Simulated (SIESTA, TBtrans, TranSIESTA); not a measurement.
## Green-function transport: 2 Rh atoms in a Rh chain

Wanted: T(E) and the current-voltage curve of 2 Rh atoms in a Rh chain. The current runs along the third cell vector; the first and last atoms are layers of the leads.

Calculated with SIESTA 5.4.2, TranSIESTA 5.4.2 and TBtrans 5.4.2; PBE, numerical atomic orbitals (SZP), PseudoDojo norm-conserving files converted to PSML; Green functions with half-infinite leads, in the first sound run; inputs show where later runs differ.

## Step 1: The starting structure

The cell holds 14 atoms: 14 Rh. Its edges and angles: a = 9.000 Å, b = 9.000 Å, c = 32.200 Å, α = 90.0°, β = 90.0°, γ = 90.0°. Regions: left electrode layer, 4 atoms (4 Rh); scattering region, 6 atoms (6 Rh); right electrode layer, 4 atoms (4 Rh). Vacuum lies along a and b. The structure's axis is c.

As a file:

```
Rh
1.0
     9.00000    0.00000    0.00000
     0.00000    9.00000    0.00000
     0.00000    0.00000   32.20000
Rh
14
Direct
  0.50000 0.50000 0.03571
  0.50000 0.50000 0.10714
  0.50000 0.50000 0.17857
  0.50000 0.50000 0.25000
  0.50000 0.50000 0.32143
  0.50000 0.50000 0.39286
  0.50000 0.50000 0.46429
  0.50000 0.50000 0.53571
  0.50000 0.50000 0.60714
  0.50000 0.50000 0.67857
  0.50000 0.50000 0.75000
  0.50000 0.50000 0.82143
  0.50000 0.50000 0.89286
  0.50000 0.50000 0.96429
```

## Step 2: One principal layer of the lead

The half-infinite leads enter through self-energies, which come from the Hamiltonian of one bulk principal layer. This run also gives the lead's Fermi level, to which the junction is matched.

ELEC.fdf

```
SystemLabel ELEC
NumberOfAtoms 4
NumberOfSpecies 1
%block ChemicalSpeciesLabel
  1 45 Rh
%endblock ChemicalSpeciesLabel
LatticeConstant 1.0 Ang
%block LatticeVectors
  9.000000 0.000000 0.000000
  0.000000 9.000000 0.000000
  0.000000 0.000000 9.200000
%endblock LatticeVectors
AtomicCoordinatesFormat Ang
%block AtomicCoordinatesAndAtomicSpecies
  4.500000 4.500000 1.150000 1
  4.500000 4.500000 3.450000 1
  4.500000 4.500000 5.750000 1
  4.500000 4.500000 8.050000 1
%endblock AtomicCoordinatesAndAtomicSpecies
XC.Functional GGA
XC.Authors PBE
PAO.BasisSize SZP
PAO.EnergyShift 0.01 Ry
PAO.SplitNorm 0.15
Mesh.Cutoff 300 Ry
ElectronicTemperature 300 K
Spin non-polarized
MaxSCFIterations 200
SCF.MustConverge true
SCF.DM.Tolerance 0.0001
SCF.H.Tolerance 0.001 eV
SCF.Mixer.Method Pulay
SCF.Mixer.Weight 0.1
SCF.Mixer.History 10
WriteMullikenPop 1
%block kgrid.MonkhorstPack
  1 0 0 0.0
  0 1 0 0.0
  0 0 34 0.0
%endblock kgrid.MonkhorstPack
Diag.ParallelOverK true
TS.HS.Save true
TS.DE.Save true
```

Run with:

```sh
> OMP_NUM_THREADS=1 mpirun -n 2 siesta ELEC.fdf > main.lead.out
```

Output:

```text
[set-up: chosen lines alone; mixer, timer, moment and ruler lines and repeats of a warning are left out throughout]
                           *  WELCOME TO SIESTA  *
reinit: Reading from file ELEC.fdf
reinit: System Label: ELEC
Semicore shell(s) with  8 electrons included in the valence for Rh
%block PAO.Basis                 # Define Basis set
# WARNING: This information might be incomplete!
Rh                    5                    # Species label, number of l-shells
 n=4   0   1                         # n, l, Nzeta
   2.635
   1.000
 n=5   0   1                         # n, l, Nzeta
   7.297
   1.000
 n=4   1   1                         # n, l, Nzeta
   2.985
   1.000
 n=5   1   1                         # n, l, Nzeta
   7.297
   1.000
 n=4   2   1                         # n, l, Nzeta
   4.772
   1.000
%endblock PAO.Basis
siesta: System type = chain
initatomlists: Number of atoms, orbitals, and projectors:      4    52    72
redata: Spin configuration                          = none
redata: Mesh Cutoff                                 =   300.0000 Ry
redata: Max. number of SCF Iter                     =      200
Total number of electrons:    68.000000
siesta: k-grid: Number of k-points = 18
Attempting to read DM from file... Failed...
InitMesh: MESH = 96 x 96 x 96 = 884736
InitMesh: Mesh cutoff (required, used) =   300.000   300.932 Ry
[...]
iscf     Eharris(eV)        E_KS(eV)     FreeEng(eV)     dDmax    Ef(eV) dHmax(eV)
   scf:    1   -12718.629714   -12737.835293   -12737.893715  0.498222 -1.905804 10.948170
   scf:    2   -12743.845371   -12741.006280   -12741.062460  0.051953 -2.562595  8.049651
   scf:    3   -12746.381473   -12744.476828   -12744.531862  0.139848 -4.200187  1.199602
   scf:    4   -12744.527083   -12744.574499   -12744.633557  0.062582 -4.589480  1.012869
   scf:    5   -12743.729874   -12744.205109   -12744.258702  0.053767 -5.020767  2.549693
   scf:    6   -12744.428494   -12744.337123   -12744.397065  0.063965 -4.790051  2.242125
   scf:    7   -12744.764578   -12744.641156   -12744.701486  0.056756 -4.255800  0.051163
   scf:    8   -12744.641200   -12744.641190   -12744.701571  0.001589 -4.252039  0.043833
   scf:    9   -12744.641353   -12744.641286   -12744.701666  0.000690 -4.244112  0.015114
   scf:   10   -12744.641298   -12744.641293   -12744.701675  0.000159 -4.242442  0.009014
   scf:   11   -12744.641284   -12744.641290   -12744.701681  0.000357 -4.240520  0.002065
mix: Pulay -- inversion failed, > SVD [rank/size] 4 / 9
   scf:   12   -12744.641285   -12744.641288   -12744.701681  0.000088 -4.240057  0.000461
SCF Convergence by DM+H criterion
max |DM_out - DM_in|         :     0.0000884802
max |H_out - H_in|      (eV) :     0.0004612825
SCF cycle converged after 12 iterations
[...]
siesta: E_KS(eV) =           -12744.6413
[...]
Max    0.000000    constrained
[...]
siesta: Final energy (eV):
siesta:  Band Struct. =   -2058.248226
siesta:       Kinetic =    4284.103132
siesta:       Hartree =   10012.208257
siesta:         Edftu =       0.000000
siesta:       Eso     =       0.000000
siesta:    Ext. field =       0.000000
siesta:         Exch. =   -1939.211384
siesta:         Corr. =    -117.312962
siesta:     Bulk bias =       0.000000
siesta:   Exch.-corr. =   -2056.524347
siesta:  Ion-electron =  -24664.323920
siesta:       Ion-ion =    -320.104409
siesta:       Ekinion =       0.000000
siesta: D3 dispersion =       0.000000
siesta:         Total =  -12744.641288
siesta:         Fermi =      -4.240057
[...]
WARNING: BASIS_ENTHALPY and BASIS_HARRIS_ENTHALPY files are deprecated. They will be removed in future releases.
[...]
Mulliken Atomic Populations:
Atom #   charge [q] valence [e]  Species
     1    -0.000000   17.000000  Rh
     2    -0.000000   17.000000  Rh
     3     0.000000   17.000000  Rh
     4     0.000000   17.000000  Rh
--------------------
 Total     0.000000
[...]
Job completed
Job completed
```

Wall time 7 s (2 MPI ranks of Arm Neoverse V1, shared host); peak memory 0.44 GiB.

Numbers from this step:

- free energy: -12744.7017 eV
- Fermi energy: -4.240 eV
- orbitals: 52
- largest coupling past the next principal layer: 0 eV

SIESTA lists orbital radii in bohr. The longest on the lead's atoms, 7.30 bohr, is 3.86 Å, so two such orbitals overlap up to 7.72 Å; the nearest atoms of layers two apart are 11.50 Å apart. The projectors of the pseudopotentials let the Hamiltonian reach a little farther than the overlap.

The open system couples each principal layer to its neighbours alone. The stored Hamiltonian has no element past the next layer.

## Step 3: Self-consistent junction, 0 V

This step: PBE, numerical atomic orbitals (SZP), PseudoDojo norm-conserving files converted to PSML; open system by non-equilibrium Green functions (TranSIESTA 5.4.2).

Now the junction itself. A periodic cycle gives a start, then the density is found from Green functions with open boundaries, summed on a complex contour that starts below the deepest valence shell.

DEV.fdf

```
SystemLabel DEV
NumberOfAtoms 14
NumberOfSpecies 1
%block ChemicalSpeciesLabel
  1 45 Rh
%endblock ChemicalSpeciesLabel
LatticeConstant 1.0 Ang
%block LatticeVectors
  9.000000 0.000000 0.000000
  0.000000 9.000000 0.000000
  0.000000 0.000000 32.200000
%endblock LatticeVectors
AtomicCoordinatesFormat Ang
%block AtomicCoordinatesAndAtomicSpecies
  4.500000 4.500000 1.150000 1
  4.500000 4.500000 3.450000 1
  4.500000 4.500000 5.750000 1
  4.500000 4.500000 8.050000 1
  4.500000 4.500000 10.350000 1
  4.500000 4.500000 12.650000 1
  4.500000 4.500000 14.950000 1
  4.500000 4.500000 17.250000 1
  4.500000 4.500000 19.550000 1
  4.500000 4.500000 21.850000 1
  4.500000 4.500000 24.150000 1
  4.500000 4.500000 26.450000 1
  4.500000 4.500000 28.750000 1
  4.500000 4.500000 31.050000 1
%endblock AtomicCoordinatesAndAtomicSpecies
XC.Functional GGA
XC.Authors PBE
PAO.BasisSize SZP
PAO.EnergyShift 0.01 Ry
PAO.SplitNorm 0.15
Mesh.Cutoff 300 Ry
ElectronicTemperature 300 K
Spin non-polarized
MaxSCFIterations 200
SCF.MustConverge true
SCF.DM.Tolerance 0.002
SCF.H.Tolerance 0.03 eV
TS.SCF.DM.Tolerance 0.0001
TS.SCF.H.Tolerance 2.205e-04 Ry
SCF.Mixer.Method Pulay
SCF.Mixer.Weight 0.1
SCF.Mixer.History 10
WriteMullikenPop 1
%block kgrid.MonkhorstPack
  1 0 0 0.0
  0 1 0 0.0
  0 0 5 0.0
%endblock kgrid.MonkhorstPack
%block TS.Elecs
  Left
  Right
%endblock TS.Elecs
%block TS.Elec.Left
  HS ELEC.TSHS
  DM-init bulk
  chemical-potential Left
  semi-inf-direction -A3
  electrode-position 1
  bulk true
  Eta 0.0001 eV
  Out-of-core true
  tbt.Out-of-core false
%endblock TS.Elec.Left
%block TS.Elec.Right
  HS ELEC.TSHS
  DM-init bulk
  chemical-potential Right
  semi-inf-direction +A3
  electrode-position end -1
  bulk true
  Eta 0.0001 eV
  Out-of-core true
  tbt.Out-of-core false
%endblock TS.Elec.Right
%block TS.ChemPots
  Left
  Right
%endblock TS.ChemPots
%block TS.ChemPot.Left
  mu V/2
  contour.eq
    begin
      C-Left
      T-Left
    end
%endblock TS.ChemPot.Left
%block TS.Contour.C-Left
  part circle
  from -100.0 eV + V/2 to -10 kT + V/2
  points 40
  method g-legendre
%endblock TS.Contour.C-Left
%block TS.Contour.T-Left
  part tail
  from prev to inf
  points 10
  method g-fermi
%endblock TS.Contour.T-Left
%block TS.ChemPot.Right
  mu -V/2
  contour.eq
    begin
      C-Right
      T-Right
    end
%endblock TS.ChemPot.Right
%block TS.Contour.C-Right
  part circle
  from -100.0 eV - V/2 to -10 kT - V/2
  points 40
  method g-legendre
%endblock TS.Contour.C-Right
%block TS.Contour.T-Right
  part tail
  from prev to inf
  points 10
  method g-fermi
%endblock TS.Contour.T-Right
TS.Elecs.Neglect.Principal true
TS.Contours.Eq.Pole 2.5 eV
%block TS.Contours.nEq
  neq
%endblock TS.Contours.nEq
%block TS.Contour.nEq.neq
  part line
  from -|V|/2 - 5 kT to |V|/2 + 5 kT
  delta 0.02 eV
  method mid-rule
%endblock TS.Contour.nEq.neq
SaveElectrostaticPotential true
DM.UseSaveDM true
SolutionMethod transiesta
TS.Voltage 0 eV
TS.SCF.dQ.Converge false
TS.Contours.nEq.Eta 0.005 eV
```

Run with:

```sh
> OMP_NUM_THREADS=1 mpirun -n 2 siesta DEV.fdf > main.scf0.out
```

Output:

```text
[set-up: chosen lines alone; mixer, timer, moment and ruler lines and repeats of a warning are left out throughout]
                           *  WELCOME TO SIESTA  *
reinit: Reading from file DEV.fdf
reinit: System Label: DEV
Semicore shell(s) with  8 electrons included in the valence for Rh
# WARNING: This information might be incomplete!
siesta: System type = chain
initatomlists: Number of atoms, orbitals, and projectors:     14   182   252
redata: Spin configuration                          = none
redata: Mesh Cutoff                                 =   300.0000 Ry
redata: Max. number of SCF Iter                     =      200
Total number of electrons:   238.000000
siesta: k-grid: Number of k-points = 3
ts: Voltage                                         =    0.0000 Volts
ts: Electronic temperature                          =  300.000000 K
ts: Solution method                                 =    BTD
ts:           >> Electrodes <<
ts: >> Left
ts:   Semi-infinite direction for electrode         = negative wrt. E3
ts:   Chemical shift                                =    0.000000 eV
ts:   Electronic temperature                        =  300.000000 K
ts:   Bulk H, S in electrode region                 =    T
ts: >> Right
ts:   Semi-infinite direction for electrode         = positive wrt. E3
ts:   Chemical shift                                =    0.000000 eV
ts:   Electronic temperature                        =  300.000000 K
ts:   Bulk H, S in electrode region                 =    T
ts:            >> Residual contour <<
ts:    Number of poles                              =   16
ts:          >> Equilibrium contour <<
 Left principal cell is perfect!
 Right principal cell is perfect!
Attempting to read DM, EDM from TSDE file... Failed...
Attempting to read DM from file... Failed...
transiesta: Initialization run using siesta
InitMesh: MESH = 96 x 96 x 360 = 3317760
InitMesh: Mesh cutoff (required, used) =   300.000   314.456 Ry
[...]
iscf     Eharris(eV)        E_KS(eV)     FreeEng(eV)     dDmax    Ef(eV) dHmax(eV)
   scf:    1   -44515.683585   -44582.573414   -44582.787764  0.495518 -1.906217 11.019527
   scf:    2   -44603.847902   -44593.848360   -44594.035933  0.060810 -2.568663  8.037636
   scf:    3   -44612.457797   -44605.502860   -44605.715011  0.124460 -4.153665  1.578292
   scf:    4   -44605.638624   -44605.913550   -44606.116261  0.060431 -4.615892  1.945228
   scf:    5   -44606.045280   -44606.005544   -44606.210054  0.013262 -4.604997  1.126501
   scf:    6   -44606.347337   -44606.219506   -44606.428913  0.033595 -4.387065  0.371075
   scf:    7   -44604.287931   -44605.546178   -44605.757265  0.090532 -3.860951  1.605356
   scf:    8   -44605.561584   -44605.554536   -44605.766562  0.003107 -3.868484  1.714613
   scf:    9   -44605.558677   -44605.557469   -44605.770335  0.003699 -3.876961  1.613885
   scf:   10   -44604.763424   -44605.842676   -44606.042286  0.121852 -4.577845  1.284894
   scf:   11   -44606.392449   -44606.231321   -44606.446330  0.046618 -4.282729  0.062529
   scf:   12   -44606.230525   -44606.231071   -44606.447224  0.001759 -4.273077  0.022148
SCF Convergence by DM+H criterion
max |DM_out - DM_in|         :     0.0017591103
max |H_out - H_in|      (eV) :     0.0221476332
SCF cycle converged after 12 iterations
[...]
*  WELCOME TO TRANSIESTA  *
[...]
transiesta: Initializing bulk DM in electrodes.
[...]
transiesta: Charge distribution, target =    238.00000
Total charge                  [Q]  :    237.99805
Device                        [D]  :    101.24755
Left                          [E1] :    67.24546
Left                 / device [C1] :     0.75252
Right                         [E2] :    67.24546
Right                / device [C2] :     0.75252
Other                         [O]  :      0.75454
Excess charge                [dQ]  : -1.94559E-03
ts-q:         D        E1        C1        E2        C2         dQ
ts-q:   100.841    67.245     0.756    67.245     0.756 -0.401E+00
[...]
iscf     Eharris(eV)        E_KS(eV)     FreeEng(eV)     dDmax    Ef(eV) dHmax(eV)
ts-scf:    1   -54690.237831   -54693.273797   -54693.273797  0.054150 -4.273077  4.198970
ts-q:   105.779    67.245     0.772    67.245     0.771  0.457E+01
ts-scf:    2   -54543.501640   -54672.812446   -54672.812446  0.254428 -4.273077 38.848243
ts-q:   101.966    67.245     0.756    67.245     0.756  0.723E+00
ts-scf:    3   -54698.848088   -54696.124641   -54696.124641  0.200012 -4.273077  9.570614
ts-q:   101.758    67.245     0.755    67.245     0.755  0.514E+00
ts-scf:    4   -54697.315049   -54696.901805   -54696.901805  0.056130 -4.273077  5.098900
ts-q:   101.668    67.245     0.755    67.245     0.755  0.423E+00
ts-scf:    5   -54696.657256   -54696.756875   -54696.756875  0.015473 -4.273077  4.023735
ts-q:   101.012    67.245     0.755    67.245     0.755 -0.233E+00
ts-scf:    6   -54690.149455   -54694.202533   -54694.202533  0.065905 -4.273077  2.348319
ts-q:   101.021    67.245     0.754    67.245     0.754 -0.224E+00
ts-scf:    7   -54694.265041   -54694.231471   -54694.231471  0.002792 -4.273077  2.234277
ts-q:   101.202    67.245     0.754    67.245     0.754 -0.446E-01
ts-scf:    8   -54695.963627   -54695.125652   -54695.125652  0.019303 -4.273077  0.469435
ts-q:   101.392    67.245     0.754    67.245     0.754  0.145E+00
ts-scf:    9   -54696.521737   -54695.902424   -54695.902424  0.020470 -4.273077  1.410429
ts-q:   101.350    67.245     0.755    67.245     0.755  0.105E+00
ts-scf:   10   -54695.811063   -54695.853787   -54695.853787  0.002024 -4.273077  1.059888
ts-q:   101.329    67.245     0.755    67.245     0.755  0.834E-01
ts-scf:   11   -54695.674190   -54695.764889   -54695.764889  0.006331 -4.273077  0.665235
ts-q:   101.238    67.245     0.755    67.245     0.755 -0.682E-02
ts-scf:   12   -54694.995818   -54695.391425   -54695.391425  0.008518 -4.273077  0.096456
ts-q:   101.247    67.245     0.755    67.245     0.755  0.187E-02
ts-scf:   13   -54695.460295   -54695.425925   -54695.425925  0.001699 -4.273077  0.003377
ts-q:   101.246    67.245     0.755    67.245     0.755  0.115E-02
ts-scf:   14   -54695.416086   -54695.421020   -54695.421020  0.000139 -4.273077  0.009838
ts-q:   101.247    67.245     0.755    67.245     0.755  0.197E-02
ts-scf:   15   -54695.427789   -54695.424391   -54695.424391  0.000121 -4.273077  0.000837
ts-q:   101.247    67.245     0.755    67.245     0.755  0.205E-02
ts-scf:   16   -54695.424850   -54695.424619   -54695.424619  0.000013 -4.273077  0.000579
SCF Convergence by DM+H criterion
max |DM_out - DM_in|         :     0.0000127444
max |H_out - H_in|      (eV) :     0.0005786727
     Q(TS) - Q(dev)          :     0.0020459442
SCF cycle converged after 16 iterations
[...]
siesta: E_KS(eV) =           -44606.2539
[...]
Max    0.019109    constrained
[...]
Max    0.019109    constrained
[...]
transiesta: Charge distribution, target =    238.00000
Total charge                  [Q]  :    238.00205
Device                        [D]  :    101.24699
Left                          [E1] :    67.24546
Left                 / device [C1] :     0.75480
Right                         [E2] :    67.24546
Right                / device [C2] :     0.75480
Other                         [O]  :      0.75454
Excess charge                [dQ]  :  2.04594E-03
[...]
siesta: Final energy (eV):
siesta:  Band Struct. =   -7212.354182
siesta:       Kinetic =   14994.343323
siesta:       Hartree =   35034.267984
siesta:         Edftu =       0.000000
siesta:       Eso     =       0.000000
siesta:    Ext. field =       0.000000
siesta:         Exch. =   -6787.251077
siesta:         Corr. =    -410.592625
siesta:     Bulk bias =       0.000000
siesta:   Exch.-corr. =   -7197.843703
siesta:  Ion-electron =  -86316.655983
siesta:       Ion-ion =   -1120.365508
siesta:       Ekinion =       0.000000
siesta: D3 dispersion =       0.000000
siesta:         Total =  -44606.253886
ts:         E-dN  =       0.000000
ts:     Band Stru =   -3095.502800
ts:       Kinetic =    6432.597795
ts:      Ion-elec =  -87844.081187
ts:         Total =  -54695.424619
siesta:         Fermi =      -4.273077
[...]
WARNING: BASIS_ENTHALPY and BASIS_HARRIS_ENTHALPY files are deprecated. They will be removed in future releases.
[...]
Mulliken Atomic Populations:
Atom #   charge [q] valence [e]  Species
     1    -0.000000   17.000000  Rh
     2    -0.000000   17.000000  Rh
     3    -0.000016   17.000016  Rh
     4    -0.000113   17.000113  Rh
     5    -0.000456   17.000456  Rh
     6    -0.000267   17.000267  Rh
     7    -0.000186   17.000186  Rh
     8    -0.000183   17.000183  Rh
     9    -0.000258   17.000258  Rh
    10    -0.000438   17.000438  Rh
    11    -0.000112   17.000112  Rh
    12    -0.000016   17.000016  Rh
    13    -0.000000   17.000000  Rh
    14     0.000000   17.000000  Rh
--------------------
 Total    -0.002046
[...]
dhscf: Vacuum level (max, mean) =    0.089389    0.085888 eV
[...]
Job completed
Job completed
```

Wall time 49 s (2 MPI ranks); peak memory 0.82 GiB.

This step gave:

```yaml
orbitals: 182
excess_charge_of_the_open_region: 0.00205 e
```

The open region is not held to a fixed charge; it ends 0.0021 electron over neutrality, which is small.

[end of part 1 of 2]

[Logs are printed without paths, hosts, clocks, repeated set-up lines and the standing remarks that a program may print on its own settings, such as how far it seeks lower states.]

[Hosts, paths, dates, database ids (printed as entryN), source tags and the programs' standing remarks are cut or masked in the printed files.]

[The hand estimate by Mott's formula is printed only where it lies within 25 % of the full integral.]
